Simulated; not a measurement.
# Random zinc-blende (B, In, Al)As solid solution (64 atoms): cheaper and dearer calculations compared, part 2 of 3

Aim: see how far forces, energy, pressure and gap of random zinc-blende (B, In, Al)As solid solution (64 atoms) move when the settings change, and what each change costs. A setting counts as converged where the r.m.s. difference of forces stays under 1 % of the r.m.s. force.

Kohn-Sham DFT, PBE, PAW (set soft_2), plane waves.

The cell: 10 B, 32 As, 11 Al and 11 In. The host structure and its lattice constant were typed by rule, without a check against the phase diagram. Only the Γ point is sampled in the main run, in a cell whose shortest periodic width is 11 Å.

So far. Step 4 (Accuracy high): Forces differ from the reference by 0.01 meV/Å r.m.s., 6.0e-4 % of their size, well within a tolerance of 1 %. Step 5 (Own harder PAW set (900 eV)): Forces differ from the reference by 1.9 meV/Å r.m.s., 0.11 % of their size; the pressure by -0.024 GPa. It took 31 s and 11 cycles; the reference's time can't be set against it, since the two runs asked for unlike analyses.

**6. Dispersion D3(BJ)**

Semilocal functionals miss long-range dispersion, so a term for it is added. Such a term doesn't depend on the density, so the levels stay.

This step: Kohn-Sham DFT, PBE+D3(BJ), PAW (set soft_2), plane waves.

input.yaml reads:

```yaml
crystal:
  lattice:
    - [10.998, 0.0, 0.0]
    - [0.0, 10.998, 0.0]
    - [0.0, 0.0, 10.998]
  atoms:
    [... the 64 atom lines of step 2 ...]
kpoints:
  mp_grid: { grid: [1, 1, 1] }
hamiltonian:
  xc: pbe
  dispersion: d3bj
scf:
  occupations: { method: gaussian, width: 0.05 }
output:
  forces: true
  stress: true
  populations: true
  dos:
    method: { smearing: { sigma: 0.08 } }
    de: 0.1
    projected: { site_lists: { Al: [Al], As: [As], B: [B], In: [In] } }
  eigenvalues: true
```

The run is started by

```
$ dft run input.yaml --threads 4 --pin off --max-ram 8192MiB --backend cpu --events-out ev --progress --plain --runs-dir out
```

Numbers of over 12 decimals in the logs are rounded to 6 here.

The log of the run:

```text
[...]
Crystal: 64 atoms, lattice volume = 1330.274 Å³
Basis set: ecut = 420 eV, 25821 PW (Γ), exchange–correlation on 150×150×150 points (8 copies of the dense FFT grid, shifted against one another)
Bands: 412, of which v1, the nominal top of the filled ones, is band 343 counted from 1 (342 counted from 0)
Symmetry: 1 space group operations
[...]
k-points: 1
[...]
SCF iter   1: F=—  HF=-224441.780896 eV  |F-HF|=—  |Δ(HF+E_count)|=         —  Δρ=2.25e-3  dr2=1.47e-1  ethr=1.77e-3  ⟨swp⟩=6.0  Hψ=1593  notcnv=0  defer=35
[...]
SCF iter   7: F=—  HF=-224441.744723 eV  |F-HF|=—  |Δ(HF+E_count)|=   6.30e-6  Δρ=7.44e-6  dr2=1.05e-6  ethr=2.00e-9  ⟨swp⟩=2.0  Hψ=694  notcnv=0  defer=52
SCF iter   8: F=-224441.744724 eV  HF=-224441.744724 eV  |F-HF|=2.44e-8  |Δ(HF+E_count)|=   1.10e-6  Δρ=2.04e-6  dr2=7.91e-8  ethr=1.46e-11  ⟨swp⟩=10.0  Hψ=2421  notcnv=0
WARN: dispersion: an atom stands within reach of a switch of its C6 between two reference coordination numbers of its element: through that C6 alone, e_disp changes by 0.025 eV or more while the distances to its neighbours run over a stretch of 0.05 Å that contains this geometry (sites counted from 0 in the run's list of atoms or, [...]
SCF 1 converged in 8 iterations: F = -224441.744724 eV  dr2 = 7.91e-8
[...]
SCF converged after 8 iterations
Free energy (F): -224441.744724 eV
[...]
Internal energy: -224441.744724 eV  (E = F + TS)
E sigma→0 (E₀):  -224441.744724 eV
Fermi energy:    9.025788 eV
[...]
Σ components = -224441.744724   (vs F -224441.744724, Δ=0.00e0)
--- Forces (eV/Å), atoms counted from 1 ---
  atom   1  B      0.18172192     0.08500502     0.55622739
  atom   2  As     1.44409304    -1.46377506    -2.16766695
  atom   3  Al    -0.47853368    -0.48544933     0.53686812
  atom   4  As     0.69431384     1.94699904    -1.48958283
[...]
atom  64  As     1.30719491     0.18923783     0.02283581
  max |Σ_I F_I| component: 2.66e-5 eV/Å
--- Stress (GPa, compression-positive) ---
        8.408012       0.888423       0.750851
        0.888423       8.169241      -1.262543
        0.750855      -1.262544       8.430317
  P = ⅓ Tr σ = 8.3359 GPa (83.359 kbar)
--- Band table (eV) ---
[...]
--- Löwdin populations: 64 sites ---
  site symbol       q [e]
     0      B      3.3044
     1     As     14.8326
     2     Al      2.5931
[...]
63     As     15.3996
  spilling = 0.002259 (of n_electrons = 686.000000)
```

Elapsed: 8.8 s, on 4 threads of AMD EPYC 9R45, shared host; peak memory 1.9 GiB; 32 s of CPU time.

The program notes that the dispersion model switches parameters near this geometry.

Forces differ from the reference by 9.4 meV/Å r.m.s., 0.55 % of their size; the pressure by -2.7 GPa. The program warns that the dispersion model switches parameters near this geometry, so part of the change in forces and pressure may be an artefact.

**7. Functional revPBE**

This functional strengthens the gradient correction of exchange, which tends to weaken binding against PBE.

This step: Kohn-Sham DFT, revPBE, PAW (set soft_2), plane waves.

Edit input.yaml of step 6 so:

```diff
@@ -10,4 +10,3 @@
 hamiltonian:
-  xc: pbe
-  dispersion: d3bj
+  xc: revpbe
 scf:
@@ -19,3 +18,3 @@
   dos:
-    method: { smearing: { sigma: 0.08 } }
+    method: { smearing: { sigma: 0.15 } }
     de: 0.1
```

The log of the run:

```text
[...]
Crystal: 64 atoms, lattice volume = 1330.274 Å³
Basis set: ecut = 420 eV, 25821 PW (Γ), exchange–correlation on 150×150×150 points (8 copies of the dense FFT grid, shifted against one another)
Bands: 412, of which v1, the nominal top of the filled ones, is band 343 counted from 1 (342 counted from 0)
Symmetry: 1 space group operations
[...]
k-points: 1
[...]
SCF iter   1: F=—  HF=-224650.584390 eV  |F-HF|=—  |Δ(HF+E_count)|=         —  Δρ=3.10e-3  dr2=1.95e-1  ethr=1.77e-3  ⟨swp⟩=6.0  Hψ=1593  notcnv=0  defer=35
[...]
SCF iter   8: F=—  HF=-224650.556074 eV  |F-HF|=—  |Δ(HF+E_count)|=   2.77e-6  Δρ=2.84e-6  dr2=1.33e-7  ethr=3.68e-10  ⟨swp⟩=2.0  Hψ=695  notcnv=0  defer=60
SCF iter   9: F=-224650.556074 eV  HF=-224650.556074 eV  |F-HF|=3.14e-9  |Δ(HF+E_count)|=   2.94e-7  Δρ=1.08e-6  dr2=3.30e-8  ethr=1.46e-11  ⟨swp⟩=12.0  Hψ=2413  notcnv=0
SCF 1 converged in 9 iterations: F = -224650.556074 eV  dr2 = 3.30e-8
[...]
SCF converged after 9 iterations
Free energy (F): -224650.556074 eV
[...]
Internal energy: -224650.556074 eV  (E = F + TS)
E sigma→0 (E₀):  -224650.556074 eV
Fermi energy:    9.120827 eV
[...]
Σ components = -224650.556074   (vs F -224650.556074, Δ=0.00e0)
--- Forces (eV/Å), atoms counted from 1 ---
  atom   1  B      0.18476526     0.08657844     0.57466135
  atom   2  As     1.46006808    -1.47714279    -2.21633186
  atom   3  Al    -0.49174330    -0.49158867     0.55379795
  atom   4  As     0.70539627     1.95471863    -1.51945110
[...]
atom  64  As     1.33244248     0.21048207     0.02137709
  max |Σ_I F_I| component: 2.15e-6 eV/Å
--- Stress (GPa, compression-positive) ---
       12.606417       0.896215       0.763497
        0.896215      12.352065      -1.275105
        0.763502      -1.275107      12.624568
  P = ⅓ Tr σ = 12.5277 GPa (125.277 kbar)
--- Band table (eV) ---
[...]
--- Löwdin populations: 64 sites ---
  site symbol       q [e]
     0      B      3.3041
     1     As     14.8324
     2     Al      2.5868
[...]
63     As     15.4062
  spilling = 0.002303 (of n_electrons = 686.000000)
```

It took 9 s on 4 threads; peak memory 1.9 GiB.

Forces differ from the reference by 23 meV/Å r.m.s., 1.4 % of their size; the pressure by +1.5 GPa and the gap by +0.040 eV.

**8. Cutoff 500 eV**

A higher cutoff tests whether the basis of the reference is converged. It goes from 420 to 500 eV.

This step: Kohn-Sham DFT, PBE, PAW (set soft_2), plane waves.

Edit input.yaml of step 7 so:

```diff
@@ -10,3 +10,3 @@
 hamiltonian:
-  xc: revpbe
+  xc: pbe
 scf:
@@ -16,3 +16,3 @@
   stress: true
-  populations: true
+  populations: intrinsic
   dos:
@@ -22 +22,3 @@
   eigenvalues: true
+basis:
+  ecutwfc: "500 eV"
```

The log of the run:

```text
[...]
Crystal: 64 atoms, lattice volume = 1330.274 Å³
Basis set: ecut = 500 eV, 33833 PW (Γ), exchange–correlation on 162×162×162 points (8 copies of the dense FFT grid, shifted against one another)
Bands: 412, of which v1, the nominal top of the filled ones, is band 343 counted from 1 (342 counted from 0)
Symmetry: 1 space group operations
[...]
k-points: 1
[...]
SCF iter   1: F=—  HF=-224420.456346 eV  |F-HF|=—  |Δ(HF+E_count)|=         —  Δρ=2.23e-3  dr2=1.47e-1  ethr=1.77e-3  ⟨swp⟩=6.0  Hψ=1622  notcnv=0  defer=37
[...]
SCF iter   7: F=—  HF=-224420.422353 eV  |F-HF|=—  |Δ(HF+E_count)|=   6.39e-6  Δρ=7.57e-6  dr2=1.13e-6  ethr=1.82e-9  ⟨swp⟩=2.0  Hψ=694  notcnv=0  defer=45
SCF iter   8: F=-224420.422354 eV  HF=-224420.422354 eV  |F-HF|=3.59e-8  |Δ(HF+E_count)|=   1.07e-6  Δρ=2.05e-6  dr2=7.30e-8  ethr=1.46e-11  ⟨swp⟩=10.0  Hψ=2428  notcnv=0
SCF 1 converged in 8 iterations: F = -224420.422354 eV  dr2 = 7.30e-8
[...]
SCF converged after 8 iterations
Free energy (F): -224420.422354 eV
[...]
Internal energy: -224420.422354 eV  (E = F + TS)
E sigma→0 (E₀):  -224420.422354 eV
Fermi energy:    9.025606 eV
[...]
Σ components = -224420.422354   (vs F -224420.422354, Δ=0.00e0)
--- Forces (eV/Å), atoms counted from 1 ---
  atom   1  B      0.18271228     0.08750708     0.56298225
  atom   2  As     1.44617813    -1.46039725    -2.17867805
  atom   3  Al    -0.47936736    -0.48545887     0.53628737
  atom   4  As     0.69950182     1.93452084    -1.50024535
[...]
atom  64  As     1.30626945     0.20146700     0.02424302
  max |Σ_I F_I| component: 2.88e-5 eV/Å
--- Stress (GPa, compression-positive) ---
       11.084174       0.889008       0.749646
        0.889008      10.836719      -1.261432
        0.749650      -1.261433      11.101755
  P = ⅓ Tr σ = 11.0075 GPa (110.075 kbar)
--- Band table (eV) ---
[...]
--- intrinsic populations: 64 sites ---
  site symbol       q [e]
     0      B      3.3187
     1     As     14.8530
     2     Al      2.6188
[...]
63     As     15.4283
  spilling = 0.000000 (of n_electrons = 686.000000)
```

Run time: 11 s. Hardware: 4 threads; peak memory 2.4 GiB.

Forces differ from the reference by 0.37 meV/Å r.m.s., 0.022 % of their size, well within a tolerance of 1 %; the energy by -0.86 meV/atom.

**9. K-mesh 2×2×2**

A denser mesh tests the sampling of the Brillouin zone.

input.yaml, the sections that differ from step 8:

```yaml
kpoints:
  mp_grid: { grid: [2, 2, 2] }
output:
  forces: true
  stress: true
  populations: true
  dos:
    method: { smearing: { sigma: 0.1 } }
    de: 0.1
    projected: { site_lists: { Al: [Al], As: [As], B: [B], In: [In] } }
  eigenvalues: true
# crystal, hamiltonian, scf: as in step 8
# basis: removed
```

The log of the run:

```text
[...]
Crystal: 64 atoms, lattice volume = 1330.274 Å³
Basis set: ecut = 420 eV, 25821 PW (Γ), exchange–correlation on 150×150×150 points (8 copies of the dense FFT grid, shifted against one another)
Bands: 412, of which v1, the nominal top of the filled ones, is band 343 counted from 1 (342 counted from 0)
Symmetry: 1 space group operations
[...]
k-points: 8
[...]
SCF iter   1: F=—  HF=-224425.571070 eV  |F-HF|=—  |Δ(HF+E_count)|=         —  Δρ=1.41e-3  dr2=8.72e-2  ethr=1.77e-3  ⟨swp⟩=5.8  Hψ=12562  notcnv=0  defer=164
[...]
SCF iter   7: F=—  HF=-224425.542368 eV  |F-HF|=—  |Δ(HF+E_count)|=   2.41e-6  Δρ=5.59e-6  dr2=8.33e-7  ethr=9.94e-10  ⟨swp⟩=2.0  Hψ=5601  notcnv=0  defer=284
SCF iter   8: F=-224425.542369 eV  HF=-224425.542369 eV  |F-HF|=2.83e-8  |Δ(HF+E_count)|=   5.43e-7  Δρ=1.81e-6  dr2=8.13e-8  ethr=1.46e-11  ⟨swp⟩=9.5  Hψ=18531  notcnv=0
SCF 1 converged in 8 iterations: F = -224425.542369 eV  dr2 = 8.13e-8
[...]
SCF converged after 8 iterations
Free energy (F): -224425.542369 eV
[...]
Internal energy: -224425.542369 eV  (E = F + TS)
E sigma→0 (E₀):  -224425.542369 eV
Fermi energy:    8.990819 eV
[...]
Σ components = -224425.542369   (vs F -224425.542369, Δ=0.00e0)
--- Forces (eV/Å), atoms counted from 1 ---
  atom   1  B      0.20630688     0.12078901     0.53729727
  atom   2  As     1.41109468    -1.45886246    -2.20609832
  atom   3  Al    -0.49338181    -0.50585043     0.53147356
  atom   4  As     0.63968808     2.00263432    -1.44642193
[...]
atom  64  As     1.37013395     0.23365380     0.00589121
  max |Σ_I F_I| component: 2.79e-5 eV/Å
--- Stress (GPa, compression-positive) ---
       10.735959       0.876301       0.759206
        0.876301      10.473076      -1.256031
        0.759210      -1.256032      10.764905
  P = ⅓ Tr σ = 10.6580 GPa (106.580 kbar)
--- Band table (eV; the first three rows and the last of 8) ---
[...]
--- Löwdin populations: 64 sites ---
  site symbol       q [e]
     0      B      3.3079
     1     As     14.8228
     2     Al      2.6280
[...]
63     As     15.3718
  spilling = 0.002306 (of n_electrons = 686.000000)
```

The job ended after 83 s (4 threads; peak memory 6.4 GiB).

The program notes that it cut back its work space to fit the memory limit.

Forces differ from the reference by 29 meV/Å r.m.s., 1.7 % of their size, over a tolerance of 1 %; the energy by -81 meV/atom, the pressure by -0.36 GPa and the gap by +0.012 eV. It took 83 s and 8 cycles; the reference's time can't be set against it, since the two runs asked for unlike analyses. This is the tighter run, so the reference isn't converged in this setting (nor is this run shown to be).

**10. Cutoff 250 eV**

The basis is cut, and this run measures the price in accuracy. It goes from 420 to 250 eV.

input.yaml, the sections that differ from step 9:

```yaml
kpoints:
  mp_grid: { grid: [1, 1, 1] }
output:
  forces: true
  stress: true
  populations: true
  dos:
    method: { smearing: { sigma: 0.08 } }
    de: 0.1
    projected: { site_lists: { Al: [Al], As: [As], B: [B], In: [In] } }
  eigenvalues: true
basis:
  ecutwfc: "250 eV"
# crystal, hamiltonian, scf: as in step 9
```

The log of the run:

```text
Warning: basis.ecutwfc = 250 eV is below the records' recommended 420 eV, and the density's cutoff is lower with it unless basis.ecutrho_ratio is high enough to keep the records' density cutoff: compare with a run at a higher cutoff
[...]
Crystal: 64 atoms, lattice volume = 1330.274 Å³
Basis set: ecut = 250 eV, 11981 PW (Γ), exchange–correlation on 120×120×120 points (8 copies of the dense FFT grid, shifted against one another)
Bands: 412, of which v1, the nominal top of the filled ones, is band 343 counted from 1 (342 counted from 0)
Symmetry: 1 space group operations
[...]
k-points: 1
[...]
SCF iter   1: F=—  HF=-224388.688606 eV  |F-HF|=—  |Δ(HF+E_count)|=         —  Δρ=1.02e-2  dr2=6.50e-1  ethr=1.77e-3  ⟨swp⟩=6.0  Hψ=1485  notcnv=0  defer=11
[...]
SCF iter  10: F=-224386.181049 eV  HF=-224386.181049 eV  |F-HF|=6.78e-9  |Δ(HF+E_count)|=   6.14e-8  Δρ=7.35e-7  dr2=1.53e-8  ethr=1.46e-11  ⟨swp⟩=10.0  Hψ=1857  notcnv=0
SCF 1 converged in 10 iterations: F = -224386.181049 eV  dr2 = 1.53e-8
[...]
SCF converged after 10 iterations
Free energy (F): -224386.181049 eV
[...]
Internal energy: -224386.181049 eV  (E = F + TS)
E sigma→0 (E₀):  -224386.181049 eV
Fermi energy:    9.010966 eV
[...]
--- Forces (eV/Å), atoms counted from 1 ---
  atom   1  B      0.19009055     0.10212330     0.53377827
  atom   2  As     1.48388824    -1.49451680    -2.12440424
  atom   3  Al    -0.50567426    -0.49515270     0.56680521
  atom   4  As     0.70355014     1.98435699    -1.54773759
  atom   5  B     -0.07179343     0.09230033    -0.39092859
  atom   6  As     1.99805493    -1.68075459    -0.95369074
  atom   7  B     -0.06965628    -0.41486414     0.32023886
  atom   8  As    -2.00966296    -1.92329957     1.51840377
  atom   9  Al    -0.34064571    -0.69065486     0.92063444
  atom  10  As    -1.09808072     2.42953579     0.74140022
  atom  11  B      0.19044538    -0.38860412    -0.05174332
  atom  12  As     0.72419213    -2.62710373    -0.73686169
  atom  13  In    -2.21089233     0.30971569    -1.19571706
  atom  14  As     0.33908003     0.70891197     6.89218361
[...]
atom  63  Al     0.31241870    -0.21936528    -0.48676035
  atom  64  As     1.31872040     0.19436927     0.02355658
  max |Σ_I F_I| component: 3.42e-5 eV/Å
--- Stress (GPa, compression-positive) ---
       11.875909       0.928059       0.783228
        0.928059      11.620969      -1.311092
        0.783232      -1.311093      11.906438
  P = ⅓ Tr σ = 11.8011 GPa (118.011 kbar)
--- Band table (eV) ---
[...]
--- Löwdin populations: 64 sites ---
  site symbol       q [e]
     0      B      3.2920
     1     As     14.8446
     2     Al      2.5743
[...]
63     As     15.4172
  spilling = 0.002300 (of n_electrons = 686.000000)
```

Run time: 4.6 s. Hardware: 4 threads; peak memory 1.1 GiB; 16 s of CPU time.

The program notes that the cutoff lies under the one recommended for these potentials.

Forces differ from the reference by 32 meV/Å r.m.s., 1.8 % of their size, over a tolerance of 1 %; the energy by +534 meV/atom, the pressure by +0.79 GPa and the gap by -0.029 eV. The setting is coarser than the default on purpose.

**11. What each setting buys**

Differences are against the plane-wave reference (Kohn-Sham DFT, PBE, PAW (set soft_2), plane waves), whose r.m.s. force component is 1.71 eV/Å. Energies are set beside the reference only for runs with its functional, potentials and electron count. The program adds a Pulay correction for the finite basis to its stress, so pressure follows the cutoff otherwise than in a code without one. Times are for 4 threads of AMD EPYC 9R45, shared host. The reference's time includes grids, which some other runs skip.

```
                        run  Δ force, r.m.s. (meV/Å)  share of r.m.s. force (%)  Δ energy (meV/atom)  Δ pressure (GPa)  Δ gap (eV)  cycles   time  host memory (GiB)
                  reference                        -                          -                    -                 -           -       8  9.5 s                1.9
          functional PBEsol                     72.0                       4.21                    -             -3.04     -0.0463       9  8.9 s                1.9
              accuracy high                     0.01                     6.0e-4                    0                 0           0      11   11 s                2.1
own harder PAW set (900 eV)                     1.93                      0.113                    -           -0.0241      0.0014      11   31 s                5.4
        dispersion D3(BJ) ‡                     9.38                      0.548                    -             -2.68           0       8  8.8 s                1.9
          functional revPBE                     23.1                       1.35                    -              1.51      0.0399       9    9 s                1.9
              cutoff 500 eV                    0.369                     0.0216               -0.863           -0.0057      1.0e-4       8   11 s                2.4
               k-mesh 2×2×2                     29.3                       1.72                -80.9            -0.355      0.0121       8   83 s                6.4
              cutoff 250 eV                     31.6                       1.85                  534             0.788     -0.0287      10  4.6 s                1.1
```

‡ The program warns that the dispersion model switches parameters near this geometry, so part of these differences may be an artefact.

(Continued in part 3 of 3.)

[Logs are printed without paths, hosts, clocks, repeated set-up lines and the standing remarks that a program may print on its own settings, such as how far it seeks lower states.]

[Hosts, paths, dates, database ids (printed as entryN), source tags and the programs' standing remarks are cut or masked in the printed files.]
